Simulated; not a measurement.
## RbH (model cell, started as wurtzite): vibrational entropy S against temperature, fitted and tested on a withheld row

System: RbH (model cell, started as wurtzite), 2 Rb and 2 H in the cell, space group P6_3mc. Cell as run: a = 4.955, b = 4.955, c = 5.890 Å, angles 90.0, 90.0, 120.0°, 4 atoms. From the study “RbH (model cell, started as wurtzite): phonons and vibrational spectra”.

Method: DFT PBEsol, scalar-relativistic, plane waves, PAW; PAW set soft_1. Settings shared by all rows: cutoff 420 eV, 6×6×4 k-mesh, 3×3×2 q-mesh, fixed occupations, PAW set soft 1. The program's warnings: phonon interpolation lacks quadrupole term. Without the field, the optical modes at Γ span 55 to 568 cm⁻¹. With the macroscopic field of the longitudinal modes the top of the zone-centre spectrum lies at 728 cm⁻¹, against 568 cm⁻¹ without it. The starting cell was built on a prototype and not taken from a measurement, so the phase need not exist. These are harmonic frequencies at zero temperature: anharmonic shifts, linewidths and thermal expansion are left out.

Harmonic thermodynamic functions per atom, from the density of states. Interpolated from a 3×3×2 q mesh.

Computed values, one withheld:

```tsv
temperature (K)	vibrational entropy S (J/mol-atom/K)
0	0.00
50	8.05
100	15.65
200	25.16
300	32.36
400	38.23
500	43.13
600	47.30
700	50.90
800	54.07
900	56.90
1000	?
```

Q: What vibrational entropy S should the row at temperature = 1000 K hold? Fit a suitable law to the other rows.

**Law.** At high temperature the harmonic entropy is S = 3R [ln(T/θ₀) + 1] + b/T², with kθ₀ the geometric mean of ħω, so S − 3R ln T is a straight line in 1/T² (3R = 24.943 J/(mol K), T in K). Only rows from 300 K up are used. In symbols, S − 3R ln T = c0 + c1 (10⁴/T²), with vibrational entropy S in J/mol-atom/K.

**Fit.** Least squares on 7 rows: the means are 0.0413953 for 10⁴/T² and -111.889 for S − 3R ln T; the sums about the means are Sxx = 0.00744136 and Sxy = 0.215814. So c1 = Sxy/Sxx = 29.002 and c0 = -111.889 − c1 × 0.0413953 = -113.089.

```tsv
temperature (K)	10⁴/T²	S − 3R ln T	computed	fit	computed − fit
300	0.11111	-109.9117	32.36	32.405	-0.045
400	0.0625	-111.2175	38.23	38.171	0.059
500	0.04	-111.8835	43.13	43.085	0.045
600	0.027778	-112.2612	47.30	47.278	0.022
700	0.020408	-112.5062	50.90	50.909	-0.009
800	0.015625	-112.6669	54.07	54.101	-0.031
900	0.012346	-112.7749	56.90	56.944	-0.044
```

The intercept is 3R (1 − ln θ₀), so θ₀ = exp(1 − c0/3R) = 253 K, or 176 cm⁻¹.

**Prediction.** At temperature = 1000 K, 10⁴/T² = 0.01, the fit gives S − 3R ln T = -112.7990, so the law predicts 59.504 J/mol-atom/K. The computed value is 59.45 J/mol-atom/K, 0.054 below the prediction (0.1 % of it). The row lies beyond the fitted rows, so this is an extrapolation.

Cost of the run (DFPT phonons, PBEsol, RbH, 4 atoms, k-mesh 6×6×4, cutoff 420 eV, q-mesh 3×3×2): 71 s of wall time on 4 threads of Intel Xeon Platinum 8375C at 2.90GHz (Ice Lake), shared host.

[Logs are printed without paths, hosts, clocks, repeated set-up lines and the standing remarks that a program may print on its own settings, such as how far it seeks lower states.]

[Hosts, paths, dates, database ids (printed as entryN), source tags and the programs' standing remarks are cut or masked in the printed files.]
